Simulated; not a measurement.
# N2 on Au(111), bridge start, 2x2 cell: work function, bands and core levels, part 2 of 3

Aim: how the adsorbate changes the work function, the valence spectrum and the core levels in N2 on Au(111), bridge start, 2x2 cell.

DFT, PBE, plane-wave PAW, scalar-relativistic; PAW set soft_1 (the session's first sound run).

So far, work function, upper face (eV): step 2 (the clean face) 5.26; step 3 (relaxing the atoms) 5.11.

## Step 4: Layer-resolved bands, DOS and potential (continued)

This run's widths, added to any smearing of the DOS itself: Gaussian 0.1 eV, Lorentzian 0.1 eV plus 0.05 an eV of depth. Intensity against binding energy, zero at the Fermi level; values in % of the maximum within 13 eV:

| binding energy (eV) | 21.2 eV | 40.8 eV | 250 eV | 1486.7 eV | 9251.7 eV |
| --- | --- | --- | --- | --- | --- |
| -1 | 0.950 | 0.951 | 1.04 | 0.927 | 0.955 |
| 0 | 4.80 | 4.55 | 6.16 | 5.06 | 6.41 |
| 1 | 11.6 | 11.5 | 13.5 | 12.1 | 14.0 |
| 2 | 93.8 | 92.5 | 88.6 | 94.4 | 94.1 |
| 3 | 84.0 | 85.4 | 80.2 | 84.0 | 83.8 |
| 4 | 99.6 | 99.6 | 95.7 | 99.6 | 99.6 |
| 5 | 69.0 | 68.7 | 90.9 | 62.2 | 62.1 |
| 6 | 46.4 | 44.0 | 52.4 | 41.3 | 43.9 |
| 7 | 12.8 | 12.1 | 20.0 | 7.24 | 9.25 |
| 8 | - | 5.04 | 21.5 | 2.57 | 3.28 |
| 9 | - | 2.72 | 12.3 | 1.29 | 1.48 |
| 10 | - | 0.931 | 2.47 | 0.641 | 0.686 |
| 11 | - | 0.570 | 1.23 | 0.432 | 0.455 |
| 12 | - | 0.403 | 0.800 | 0.317 | 0.331 |
| 13 | - | 0.307 | 0.599 | 0.244 | 0.254 |
| 14 | - | 0.245 | 0.495 | 0.195 | 0.202 |
| 15 | - | 0.204 | 0.444 | 0.161 | 0.164 |
| 16 | - | 0.177 | 0.434 | 0.135 | 0.137 |
| 17 | - | 0.161 | 0.463 | 0.117 | 0.117 |
| 18 | - | 0.156 | 0.548 | 0.104 | 0.101 |
| 19 | - | 0.166 | 0.734 | 0.0964 | 0.0897 |
| 20 | - | 0.205 | 1.15 | 0.0967 | 0.0827 |
| 21 | - | 0.331 | 2.27 | 0.116 | 0.0833 |
| 22 | - | 0.858 | 6.75 | 0.217 | 0.113 |
| 23 | - | 2.98 | 24.6 | 0.643 | 0.253 |
| 24 | - | 1.04 | 8.36 | 0.246 | 0.115 |
| 25 | - | 0.344 | 2.56 | 0.101 | 0.0629 |

Maxima picked by a test of local sharpness, so broad peaks and shoulders can be missing; peaks within 0.45 eV of a curve's cut are left out. Valence peaks, by row:

| photon energy (eV) | binding energy (eV) | height (% of the maximum within 13 eV) | main shell | its share (%) |
| --- | --- | --- | --- | --- |
| 21.2 | 6.45 | 47.46 | N 2p | 57.4 |
| 21.2 | 5 | 69.11 | Au 5d | 88.21 |
| 21.2 | 4 | 100 | Au 5d | 99.25 |
| 21.2 | 2.6 | 89.96 | Au 5d | 99.65 |
| 21.2 | 2.05 | 95.91 | Au 5d | 99.74 |
| 21.2 | 0.15 | 6.817 | Au 5d | 94.64 |
| 40.8 | 8.4 | 8.946 | N 2p | 56.55 |
| 40.8 | 6.45 | 43.83 | N 2p | 56.45 |
| 40.8 | 5.05 | 68.95 | Au 5d | 85.36 |
| 40.8 | 4 | 100 | Au 5d | 99.38 |
| 40.8 | 2.6 | 91.31 | Au 5d | 99.77 |
| 40.8 | 2.05 | 94.83 | Au 5d | 99.84 |
| 40.8 | 0.15 | 6.453 | Au 5d | 98.25 |
| 250 | 23.05 | 24.98 | N 2s | 89.82 |
| 250 | 8.4 | 51.47 | N 2s | 79.95 |
| 250 | 6.45 | 63.63 | N 2p | 62.21 |
| 250 | 5.15 | 100 | Au 5d | 52.52 |
| 250 | 4 | 96.09 | Au 5d | 96.16 |
| 250 | 2.6 | 85.61 | Au 5d | 97.66 |
| 250 | 2.05 | 90.71 | Au 5d | 98.05 |
| 250 | 0.15 | 8.865 | Au 5d | 67.61 |
| 1487 | 4 | 100 | Au 5d | 99.47 |
| 1487 | 2.6 | 89.97 | Au 5d | 99.55 |
| 1487 | 2.05 | 96.48 | Au 5d | 99.61 |
| 1487 | 0.15 | 7.261 | Au 5d | 89.38 |
| 9252 | 5.65 | 54.85 | Au 5d | 93.45 |
| 9252 | 4 | 100 | Au 5d | 98.1 |
| 9252 | 2.6 | 89.76 | Au 5d | 98.32 |
| 9252 | 2.05 | 96.26 | Au 5d | 98.53 |
| 9252 | 0.15 | 9.321 | Au 5d | 68.73 |

From the Fermi level. Planar mean, electrostatic potential against z:

| z (Å) | planar mean, electrostatic potential (eV) |
| --- | --- |
| 0.0 | 5.11 |
| 0.5 | 5.11 |
| 1.0 | 5.11 |
| 1.5 | 5.11 |
| 2.0 | 5.12 |
| 2.5 | 5.12 |
| 3.0 | 5.12 |
| 3.5 | 5.11 |
| 4.0 | 5.11 |
| 4.5 | 5.10 |
| 5.0 | 5.05 |
| 5.5 | 4.88 |
| 6.0 | 4.15 |
| 6.5 | 0.938 |
| 7.0 | -9.91 |
| 7.5 | -15.5 |
| 8.0 | -10.1 |
| 8.5 | -0.0279 |
| 9.0 | -1.50 |
| 9.5 | -12.2 |
| 10.0 | -15.4 |
| 10.5 | -8.07 |
| 11.0 | 0.469 |
| 11.5 | -4.19 |
| 12.0 | -14.1 |
| 12.5 | -14.5 |
| 13.0 | -4.90 |
| 13.5 | 0.931 |
| 14.0 | -6.15 |
| 14.5 | -14.9 |
| 15.0 | -13.1 |
| 15.5 | -2.14 |
| 16.0 | 3.55 |
| 16.5 | 4.73 |
| 17.0 | 5.01 |
| 17.5 | 5.05 |
| 18.0 | 4.82 |
| 18.5 | 3.21 |
| 19.0 | 1.53 |
| 19.5 | 1.76 |
| 20.0 | 3.61 |
| 20.5 | 4.90 |
| 21.0 | 5.08 |
| 21.5 | 5.11 |
| 22.0 | 5.11 |
| 22.5 | 5.11 |
| 23.0 | 5.11 |
| 23.5 | 5.11 |
| 24.0 | 5.11 |
| 24.5 | 5.11 |

The intensity has structure finer than the step of the table below, so its rows give means over 1 eV, whole bins alone (the curve runs from -25.0 to 1.38 eV). Peaks (eV: height): N K -8.4: 20.5, -6.5: 99.4, -5.2: 38.9; N K, E along x -6.5: 147; N K, E along y -23.0: 12.7, -8.4: 36.4, -6.5: 56.9, -5.2: 68.4; N K, E along z -8.4: 22.4, -6.5: 94.5, -5.2: 42.3; Au L-beta5 -3.6: 100.0.

Shapes are the site's partial DOS without matrix elements, which overweights lines from ligand s bands. Intensity against emission energy less the core level's binding energy, zero at the Fermi level; means over each step; values in % of the unpolarised maximum:

| emission energy less the core level's binding energy (eV) | N K | N K, E along x | N K, E along y | N K, E along z | Au L-beta5 |
| --- | --- | --- | --- | --- | --- |
| -24 | 2.67 | 0.0333 | 5.03 | 2.93 | 2.26 |
| -23 | 5.85 | 0.0389 | 11.1 | 6.43 | 2.49 |
| -22 | 2.17 | 0.0418 | 4.08 | 2.38 | 2.77 |
| -21 | 0.703 | 0.0468 | 1.29 | 0.769 | 3.10 |
| -20 | 0.359 | 0.0538 | 0.633 | 0.390 | 3.49 |
| -19 | 0.239 | 0.0627 | 0.397 | 0.257 | 3.95 |
| -18 | 0.190 | 0.0741 | 0.295 | 0.202 | 4.52 |
| -17 | 0.173 | 0.0889 | 0.249 | 0.182 | 5.22 |
| -16 | 0.175 | 0.109 | 0.235 | 0.182 | 6.08 |
| -15 | 0.193 | 0.136 | 0.244 | 0.199 | 7.19 |
| -14 | 0.230 | 0.175 | 0.279 | 0.236 | 8.61 |
| -13 | 0.296 | 0.233 | 0.351 | 0.302 | 10.5 |
| -12 | 0.416 | 0.327 | 0.495 | 0.426 | 13.1 |
| -11 | 0.667 | 0.491 | 0.825 | 0.686 | 16.6 |
| -10 | 1.41 | 0.821 | 1.94 | 1.47 | 21.7 |
| -9 | 8.17 | 1.66 | 14.0 | 8.87 | 29.2 |
| -8 | 13.1 | 5.10 | 20.2 | 13.9 | 40.1 |
| -7 | 42.0 | 60.6 | 25.3 | 40.1 | 55.0 |
| -6 | 43.9 | 58.3 | 31.1 | 42.5 | 72.7 |
| -5 | 24.9 | 4.94 | 42.7 | 26.9 | 88.9 |
| -4 | 2.92 | 1.63 | 4.09 | 3.05 | 98.5 |
| -3 | 1.03 | 0.813 | 1.24 | 1.04 | 97.5 |
| -2 | 0.571 | 0.489 | 0.655 | 0.568 | 85.5 |
| -1 | 0.373 | 0.328 | 0.425 | 0.367 | 67.2 |
| 0 | 0.262 | 0.234 | 0.292 | 0.259 | 49.2 |

Shapes are the site's partial DOS without matrix elements, which overweights lines from ligand s bands. Emission peaks, by row:

| line | energy (eV) | height (%) |
| --- | --- | --- |
| N K | -23.05 | 6.755 |
| N K | -8.4 | 20.56 |
| N K | -6.5 | 100 |
| N K | -5.2 | 39.46 |
| N K, E along x | -6.5 | 147.7 |
| N K, E along y | -23.05 | 12.79 |
| N K, E along y | -8.4 | 36.46 |
| N K, E along y | -6.5 | 57.22 |
| N K, E along y | -5.2 | 69.63 |
| N K, E along z | -23.05 | 7.435 |
| N K, E along z | -8.4 | 22.46 |
| N K, E along z | -6.5 | 95.08 |
| N K, E along z | -5.2 | 42.94 |
| Au L-beta5 | -3.6 | 100 |

The spectra weight each projected shell by its atomic cross section (Dirac–Hartree–Slater) and angular factor, for unpolarised light with the analyser at 60° from the beam. Broadening, on top of any smearing of the DOS itself: a Gaussian of 0.1 eV and a Lorentzian of 0.1 eV plus 0.05 times the binding energy (full widths), Fermi edge at 300 K. Each atom is damped by exp[−depth/(λ cos θ)], θ = 0° from the normal, λ from the universal curve. Curves are cut 10 eV under the photon energy, above any shell that the free atom's threshold puts out of reach, or at the lower edge of the window: 7.3 eV at 21.2 eV, 25.1 eV at 40.8 eV, 25.1 eV at 250 eV, 25.1 eV at 1486.7 eV and 25.1 eV at 9251.7 eV. A star in tables and legends marks shells that hold the states left over by the projection (1.2 % of the filled ones), a stand-in for orbitals that the files don't project on. Dipole terms alone, which is rough above 3 keV; no background, satellites or final-state effects.

Share of each shell in the spectrum's area (%), by photon energy:

| shell | 21.2 eV | 40.8 eV | 250 eV | 1486.7 eV | 9251.7 eV |
| --- | --- | --- | --- | --- | --- |
| N 2s | 0.0 | 1.6 | 19.5 | 0.7 | 0.2 |
| N 2p | 7.3 | 8.2 | 10.4 | 0.1 | 0.0 |
| Au 6s | 0.3 | 0.0 | 3.3 | 1.3 | 4.8 |
| Au 5d | 92.4 | 90.2 | 66.6 | 97.9 | 94.8 |

Regions along c: top from 14.2 to 23.5 Å, middle from 10.5 to 14.2 Å, bottom from 3.5 to 10.5 Å.

States with weight above 0.08 nearest the zero at K of the zone, within the window kept, -8.0 to 3.2 eV (levels that the program groups as degenerate share a row):

| E (eV) | weight, total | weight, top | weight, middle | weight, bottom |
| --- | --- | --- | --- | --- |
| -2.96 | 1.00 | 0.40 | 0.56 | 0.04 |
| -2.96 | 1.00 | 0.02 | 0.07 | 0.91 |
| -2.38 | 1.00 | 0.29 | 0.22 | 0.49 |
| -2.13 | 0.39 | 0.10 | 0.10 | 0.19 |
| -2.13 | 0.52 | 0.14 | 0.13 | 0.25 |
| -2.07 | 1.00 | 0.15 | 0.67 | 0.18 |
| -2.06 | 1.00 | 0.02 | 0.28 | 0.70 |
| 2.71 | 1.00 | 0.24 | 0.29 | 0.47 |
| 2.73 | 1.00 | 0.10 | 0.68 | 0.21 |
| 2.73 | 1.00 | 0.03 | 0.33 | 0.63 |

States with weight above 0.08 nearest the zero at Γ of the zone, within the window kept, -8.0 to 3.2 eV (levels that the program groups as degenerate share a row):

| E (eV) | weight, total | weight, top | weight, middle | weight, bottom |
| --- | --- | --- | --- | --- |
| -2.98 | 1.00 | 0.07 | 0.47 | 0.45 |
| -2.98 | 1.00 | 0.07 | 0.47 | 0.45 |
| -2.76 | 2.00 | 0.42 | 0.64 | 0.94 |
| -2.31 | 1.00 | 0.33 | 0.18 | 0.48 |
| -2.31 | 1.00 | 0.33 | 0.19 | 0.48 |
| -1.96 | 1.00 | 0.17 | 0.36 | 0.47 |
| -1.96 | 1.00 | 0.17 | 0.36 | 0.47 |
| -1.13 | 1.00 | 0.33 | 0.19 | 0.48 |
| 0.29 | 1.00 | 0.28 | 0.27 | 0.44 |
| 3.01 | 0.29 | 0.29 | 0.00 | 0.00 |

The largest force component on a free atom is 0.024 eV/Å, so the atoms are at rest for these settings too. At the Fermi level the DOS is 7.00 states/eV a cell.

## Step 5: With spin–orbit coupling

This step: DFT, PBE, plane-wave PAW, with spin-orbit coupling; PAW set soft_1.

Spin–orbit coupling splits and shifts levels of heavy atoms, so the bands are solved again with spinors.

The input, input.yaml:

```yaml
crystal:
  lattice:
    - [5.8831284195, 0.0, 0.0]
    - [2.9415642097, 5.094938665, 0.0]
    - [0.0, 0.0, 24.7753313595]
  atoms:
    - { symbol: "N", position: [0.2092507707, 0.0901572117, 0.7886750212] }
    - { symbol: "N", position: [0.2928188391, -0.081883327, 0.7617271532] }
    - { symbol: Au, position: [-3.4097e-05, 1.5931e-05, 0.5921734299] }
    - { symbol: Au, position: [0.5000347177, 1.55521e-05, 0.5921722123] }
    - { symbol: Au, position: [7.1865e-06, 0.5000005148, 0.5921605429] }
    - { symbol: Au, position: [0.5000160093, 0.4999826918, 0.5921834215] }
    - { symbol: Au, position: [0.833325002, 0.3333452483, 0.4950998565] }
    - { symbol: Au, position: [0.3333374291, 0.3333459684, 0.4950996147] }
    - { symbol: Au, position: [0.8333440772, 0.8333216152, 0.4950936292] }
    - { symbol: Au, position: [0.3333381438, 0.8333312242, 0.4951115952] }
    - { symbol: Au, position: [0.166666667, 0.166666667, 0.399662752] }
    - { symbol: Au, position: [0.666666667, 0.166666667, 0.399662752] }
    - { symbol: Au, position: [0.166666667, 0.666666667, 0.399662752] }
    - { symbol: Au, position: [0.666666667, 0.666666667, 0.399662752] }
    - { symbol: Au, position: [0.0, 0.0, 0.302720472] }
    - { symbol: Au, position: [0.5, 0.0, 0.302720472] }
    - { symbol: Au, position: [0.0, 0.5, 0.302720472] }
    - { symbol: Au, position: [0.5, 0.5, 0.302720472] }
kpoints:
  mp_grid: { grid: [6, 6, 1] }
  band_path:
    path:
      - [0.6666666666667, 0.3333333333333, 0.0]
      - [0.0, 0.0, 0.0]
      - [0.5, 0.0, 0.0]
      - [0.6666666666667, 0.3333333333333, 0.0]
    npoints: 20
scf:
  occupations: { method: fermi_dirac, width: 0.05 }
  n_extra_bands: 48
hamiltonian:
  xc: pbe
  pseudopotentials: { kind: paw_fr, paw: { folder: soft_1 } }
output:
  forces: true
  write_potential: true
  volumetric_format: []
  fatbands: true
efield:
  axis: 3
  dipole_correction: true
magnetization:
  noncollinear: true
  spin_orbit: true
```

Launch:

```sh
dft run input.yaml --threads 8 --pin off --max-ram 40960MiB --backend cuda --events-out ev --progress --plain --runs-dir out
```

It took 32 s on 1 × NVIDIA GB200 with 8 threads of Arm Neoverse V2, shared host; peak memory 17 GiB; 3.2 min of CPU time.

This step gave:

| Item | Value |
| --- | --- |
| free energy | -211785.0674 eV |
| energy at zero smearing | -211785.0357 eV |
| smearing term TS | 0.06354 eV |
| Fermi energy | 4.541 eV |
| work function, upper face | 5.140 eV |
| work function, lower face | 5.143 eV |

Electronic bands along the path, in eV, zero at the Fermi level; # counts the bands kept:

| point | #105 | #106 | #107 | #108 | #109 | #110 | #111 | #112 |
| --- | --- | --- | --- | --- | --- | --- | --- | --- |
| K | -0.79 | -0.79 | -0.79 | -0.79 | -0.79 | -0.79 | 1.12 | 1.12 |
| halfway | -1.00 | -1.00 | -0.22 | -0.22 | 0.18 | 0.18 | 0.18 | 0.18 |
| Γ | -0.06 | -0.06 | 0.17 | 0.17 | 0.86 | 0.86 | 0.86 | 0.86 |
| halfway | -0.13 | -0.13 | -0.08 | -0.08 | -0.08 | -0.08 | 0.45 | 0.45 |
| M | -0.08 | -0.08 | -0.08 | -0.08 | 0.49 | 0.49 | 0.49 | 0.49 |
| halfway | -1.07 | -1.07 | -0.91 | -0.91 | 0.17 | 0.17 | 0.80 | 0.80 |
| K | -0.79 | -0.79 | -0.79 | -0.79 | -0.79 | -0.79 | 1.12 | 1.12 |

Of the projections kept (adsorbate, layer 1, layer 2, layer 3, remaining atoms, not projected), the largest for each band there; the rest of the weight can lie on other orbitals:

| point | #105 | #106 | #107 | #108 | #109 | #110 | #111 | #112 |
| --- | --- | --- | --- | --- | --- | --- | --- | --- |
| K | remaining atoms 0.28 | layer 1 0.27 | layer 1 0.27 | layer 1 0.28 | layer 1 0.27 | layer 1 0.27 | layer 3 0.29 | layer 2 0.29 |
| Γ | not projected 0.82 | not projected 0.82 | not projected 0.92 | not projected 0.92 | not projected 0.42 | not projected 0.42 | not projected 0.42 | not projected 0.42 |
| M | layer 2 0.34 | layer 2 0.34 | layer 3 0.34 | layer 3 0.34 | remaining atoms 0.33 | remaining atoms 0.33 | layer 1 0.33 | layer 1 0.33 |
| K | remaining atoms 0.28 | layer 1 0.27 | layer 1 0.27 | layer 1 0.28 | layer 1 0.27 | layer 1 0.27 | layer 3 0.29 | layer 2 0.29 |

The two runs compared:

| quantity | this run | base run | difference |
| --- | --- | --- | --- |
| work function, upper face (eV) | 5.1404 | 5.112 | 0.0284 |
| work function, lower face (eV) | 5.1433 | 5.1154 | 0.0279 |

Of the bands kept, 6 cross the Fermi level on this path (spinor bands, one electron each).

## Step 6: Z+1 stand-in on atom 1

This step: DFT, PBE, plane-wave PAW, scalar-relativistic; PAW set soft_1.

System of this step: Au16NO. The cell holds 18 atoms: 1 O, 1 N and 16 Au. Cell: a = 5.883 Å, b = 5.883 Å, c = 24.775 Å, α = 90.0°, β = 90.0°, γ = 60.0°. It derives from Au. Regions: ad, 2 atoms (1 O and 1 N); L1, 4 atoms (4 Au); L2, 4 atoms (4 Au); L3, 4 atoms (4 Au); rest, 4 atoms (4 Au). Vacuum lies along c.

An atom with a screened core hole acts much like the next element, so total energies with that element on different sites give core-level shifts.

input.yaml: that of step 5 with these lines changed.

```diff
@@ -6,3 +6,3 @@
   atoms:
-    - { symbol: "N", position: [0.2092507707, 0.0901572117, 0.7886750212] }
+    - { symbol: O, position: [0.2092507707, 0.0901572117, 0.7886750212] }
     - { symbol: "N", position: [0.2928188391, -0.081883327, 0.7617271532] }
@@ -26,15 +26,8 @@
   mp_grid: { grid: [6, 6, 1] }
-  band_path:
-    path:
-      - [0.6666666666667, 0.3333333333333, 0.0]
-      - [0.0, 0.0, 0.0]
-      - [0.5, 0.0, 0.0]
-      - [0.6666666666667, 0.3333333333333, 0.0]
-    npoints: 20
 scf:
   occupations: { method: fermi_dirac, width: 0.05 }
-  n_extra_bands: 48
+  n_extra_bands: 16
 hamiltonian:
   xc: pbe
-  pseudopotentials: { kind: paw_fr, paw: { folder: soft_1 } }
+  pseudopotentials: { kind: paw, paw: { folder: soft_1 } }
 output:
@@ -43,3 +36,2 @@
   volumetric_format: []
-  fatbands: true
 efield:
@@ -47,4 +39 @@
   dipole_correction: true
-magnetization:
-  noncollinear: true
-  spin_orbit: true
```

It took 20 s on 1 × NVIDIA GB200 with 8 threads; peak memory 2.3 GiB; 55 s of CPU time.

This run has no spin polarisation although its electron count is odd.

This step gave:

```
free energy             : -211364.3647 eV
energy at zero smearing : -211364.2876 eV
smearing term TS        : 0.1541 eV
Fermi energy            : 5.059 eV
```

## Step 7: Z+1 stand-in on atom 2

System of this step: Au16NO. The cell holds 18 atoms: 1 N, 1 O and 16 Au. Cell: a = 5.883 Å, b = 5.883 Å, c = 24.775 Å, α = 90.0°, β = 90.0°, γ = 60.0°. It derives from Au. Regions: ad, 2 atoms (1 N and 1 O); L1, 4 atoms (4 Au); L2, 4 atoms (4 Au); L3, 4 atoms (4 Au); rest, 4 atoms (4 Au). Vacuum lies along c.

The same swap on atom 2.

input.yaml: that of step 6 with these lines changed.

```diff
@@ -6,4 +6,4 @@
   atoms:
-    - { symbol: O, position: [0.2092507707, 0.0901572117, 0.7886750212] }
-    - { symbol: "N", position: [0.2928188391, -0.081883327, 0.7617271532] }
+    - { symbol: "N", position: [0.2092507707, 0.0901572117, 0.7886750212] }
+    - { symbol: O, position: [0.2928188391, -0.081883327, 0.7617271532] }
     - { symbol: Au, position: [-3.4097e-05, 1.5931e-05, 0.5921734299] }
```

Elapsed: 5.2 s, on 1 × NVIDIA GB200 with 8 threads; peak memory 1.5 GiB; 16 s of CPU time.

This step gave:

```
free energy             : -211364.3645 eV
energy at zero smearing : -211364.2859 eV
smearing term TS        : 0.1572 eV
Fermi energy            : 4.994 eV
```

(Part 2 of 3 ends here.)

[Logs are printed without paths, hosts, clocks, repeated set-up lines and the standing remarks that a program may print on its own settings, such as how far it seeks lower states.]

[Hosts, paths, dates, database ids (printed as entryN), source tags and the programs' standing remarks are cut or masked in the printed files.]

[Maps of the electrostatic potential energy from the program leave out the sawtooth potential of an applied field or a dipole correction, so their vacuum need not be flat; work functions include it.]
